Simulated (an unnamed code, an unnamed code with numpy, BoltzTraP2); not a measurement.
# K3OF (invented, antiperovskite type): deformation potentials from strained cells, part 2 of 2

What does a small strain do to the gap and valleys of K3OF (invented, antiperovskite type)? The cell was relaxed beforehand at this level; its volume lies 25.4 % under that of the starting entry.

unnamed code; DFT PBEsol, scalar-relativistic, plane waves, PAW.

So far. Step 6 (Strained cell: along z, +0.5 %): At this level the gap is 0.92 eV on the k-mesh of the self-consistent run, which can miss the band edges. Step 7 (Strained cell: along z, -0.5 %): The run ends at a pressure of 0.12 GPa.

## 8. Strained cell: shear along [111], +0.5 % (continued)

From the run's Fermi level; bands 1 to 20 are filled. Levels at the listed points:

```csv
k1,k2,k3,band 18 (eV),band 19 (eV),band 20 (eV),band 21 (eV),band 22 (eV),band 23 (eV)
0,0,0,-0.4697,-0.4697,-0.4636,0.4636,3.375,3.375
0,0,0,-0.4697,-0.4697,-0.4636,0.4636,3.375,3.375
```

The run ends at a pressure of 0.01 GPa.

## 9. Strained cell: shear along [111], -0.5 %

The same strain reversed: the difference of the two runs gives the linear term.

The cell differs from the one that the last finished run ended in (α 89.4 → 90.6°, β 89.4 → 90.6°, γ 89.4 → 90.6°).

Input file input.yaml:

```yaml
crystal:
  lattice:
    - [5.0419352997, -0.0252096765, -0.0252096765]
    - [-0.0252096765, 5.0419352997, -0.0252096765]
    - [-0.0252096765, -0.0252096765, 5.0419352997]
  atoms:
    - { symbol: F, position: [0.0, 0.0, 0.0] }
    - { symbol: O, position: [0.5, 0.5, 0.5] }
    - { symbol: K, position: [0.5, 0.5, 0.0] }
    - { symbol: K, position: [0.5, 0.0, 0.5] }
    - { symbol: K, position: [0.0, 0.5, 0.5] }
kpoints:
  mp_grid: { grid: [4, 4, 4] }
hamiltonian:
  xc: pbesol
scf:
  occupations: { method: gaussian, width: 0.01 }
  n_extra_bands: 9
output:
  forces: true
  stress: true
  eigenvalues: true
  eigenstates: { kpoints: [[0.0, 0.0, 0.0], [0.0, 0.0, 0.0]] }
  write_potential: true
  volumetric_format: npy
```

Launch:

```sh
dft run input.yaml --threads 4 --pin off --max-ram 9216MiB --backend cpu --events-out ev --progress --plain --runs-dir out
```

Numbers of over 12 decimals in the logs are rounded to 6 here.

The program printed:

```text
[...]
Crystal: 5 atoms, lattice volume = 128.162 Å³
Basis set: ecut = 420 eV, 2505 PW (Γ), exchange–correlation on 72×72×72 points (8 copies of the dense FFT grid, shifted against one another)
Bands: 29, of which v1, the nominal top of the filled ones, is band 20 counted from 1 (19 counted from 0)
Symmetry: 12 space group operations
[...]
k-points: 13 of 64
[...]
k-point 0: bands = [... 16 lower, 0.7289, 3.7456, 3.7511, 3.7511, 4.6804, 7.5916, 7.5916, 8.6047, ... 5 higher]
  k-point 1: bands = [... 16 lower, 0.7177, 3.2262, 3.6872, 3.6913, 5.2903, 7.5054, 8.0492, 8.8187, ... 5 higher]
  k-point 2: bands = [... 16 lower, 0.7070, 2.7893, 3.6305, 3.6351, 6.4427, 6.6925, 8.7427, 9.1042, ... 5 higher]
  k-point 12: bands = [... 16 lower, 0.6802, 2.5455, 2.5455, 2.5641, 7.4857, 8.6939, 8.6939, 8.7978, ... 5 higher]
[key lines of the parts left out:]
SCF converged after 8 iterations
Free energy (F): -5911.542546 eV
Fermi energy:    4.215762 eV
P = ⅓ Tr σ = 0.0069 GPa (0.069 kbar)
```

It took 0.99 s on 4 threads of Intel Xeon Platinum 8488C (Sapphire Rapids), shared host; peak memory 0.46 GiB.

From the run's Fermi level; bands 1 to 20 are filled. Levels at the listed points:

```csv
k1,k2,k3,band 18 (eV),band 19 (eV),band 20 (eV),band 21 (eV),band 22 (eV),band 23 (eV)
0,0,0,-0.4701,-0.4647,-0.4647,0.4646,3.376,3.376
0,0,0,-0.4701,-0.4647,-0.4647,0.4646,3.376,3.376
```

The run ends at a pressure of 0.01 GPa.

## 10. Deformation potentials

Levels of different cells share no zero. Differences between bands need none; single edges are taken against the potential at the nuclei and a deep semicore band.

This step: DFT PBEsol, scalar-relativistic, plane waves, PAW (unnamed code with numpy post-processing).

This step gave:

```
bulk modulus                            : 22.2 GPa
conduction volume potential             : 0.587 eV, from the deepest semicore band
valence volume potential                : 0.374 eV, from the deepest semicore band
C11                                     : 56.5 GPa
C12                                     : 5.1 GPa
C44                                     : 7.2 GPa
shear deformation potential b           : -1.743 eV (Bir-Pikus, valence band at Γ)
shear deformation potential d           : 0.222 eV (Bir-Pikus, valence band at Γ)
effective acoustic potentials           : 0.59, 2.98 eV, electrons and holes, as the scattering model takes them: the volume part, with a shear part where a uniaxial potential or b and d were obtained; below cubic symmetry the r.m.s. over the strain directions that were run, each counted once
volume deformation potential of the gap : 0.214 eV, dE_gap/dlnV
pressure coefficient of the gap         : -9.6 meV/GPa
```

Central differences at +-0.005; hydro per unit volume strain; trig: xy = yz = xz; mean over a degenerate set; potential at the nuclei: smooth potential under a Gaussian of 0.2 Å, mean over atoms; neither reference gives absolute potentials. Deformation, by row:

| strain | band | point | kx (Å⁻¹) | ky (Å⁻¹) | kz (Å⁻¹) | dE/d(strain), from the electrostatic potential at the nuclei (eV) | the same from the deepest semicore band (eV) | lowest branch less the mean (eV) | highest branch less the mean (eV) |
| --- | --- | --- | --- | --- | --- | --- | --- | --- | --- |
| hydro | conduction | Γ | 0 | 0 | 0 | 0.099 | 0.587 | - | - |
| hydro | valence | Γ | 0 | 0 | 0 | -0.115 | 0.374 | 0 | 0 |
| zz | conduction | Γ | 0 | 0 | 0 | 0.101 | 0.786 | - | - |
| zz | valence | Γ | 0 | 0 | 0 | -0.115 | 0.57 | -3.486 | 1.743 |
| trig | conduction | Γ | 0 | 0 | 0 | 0 | 0.02 | - | - |
| trig | valence | Γ | 0 | 0 | 0 | -0.01 | 0.011 | -0.385 | 0.77 |

One per cent more volume, by uniform scaling, moves the gap of 0.94 eV by +2 meV.

## 11. Results

```
bulk modulus                            : 22.2 GPa
conduction volume potential             : 0.587 eV, from the deepest semicore band
valence volume potential                : 0.374 eV, from the deepest semicore band
C11                                     : 56.5 GPa
C12                                     : 5.1 GPa
C44                                     : 7.2 GPa
shear deformation potential b           : -1.743 eV (Bir-Pikus, valence band at Γ)
shear deformation potential d           : 0.222 eV (Bir-Pikus, valence band at Γ)
effective acoustic potentials           : 0.59, 2.98 eV, electrons and holes, as the scattering model takes them: the volume part, with a shear part where a uniaxial potential or b and d were obtained; below cubic symmetry the r.m.s. over the strain directions that were run, each counted once
volume deformation potential of the gap : 0.214 eV, dE_gap/dlnV
pressure coefficient of the gap         : -9.6 meV/GPa
```

In words: The gap changes by 0.21 eV per unit of uniform volume strain, and by -10 meV per GPa of hydrostatic pressure. The gap hardly moves with uniform scaling of the cell. Differences between bands need no reference. Shifts of a single edge depend on the reference, and neither one used here is absolute. The structure was built on a prototype and is not known to exist; its stability against other structures was not tested. A zone-centre mode is imaginary: this structure is unstable and would distort. Without spin–orbit coupling the valence top is threefold; the coupling would split off one band and change the heavy-hole masses. Heavy hole masses rest on level differences of a few meV, which the changing plane-wave count disturbs at this cutoff; they can be off by a quarter.

[Launcher and loader lines and one remark on files are left out of these logs.]

[Logs are printed without paths, hosts, clocks, repeated set-up lines and the standing remarks that a program may print on its own settings, such as how far it seeks lower states.]

[Hosts, paths, dates, database ids (printed as entryN), source tags and the programs' standing remarks are cut or masked in the printed files.]
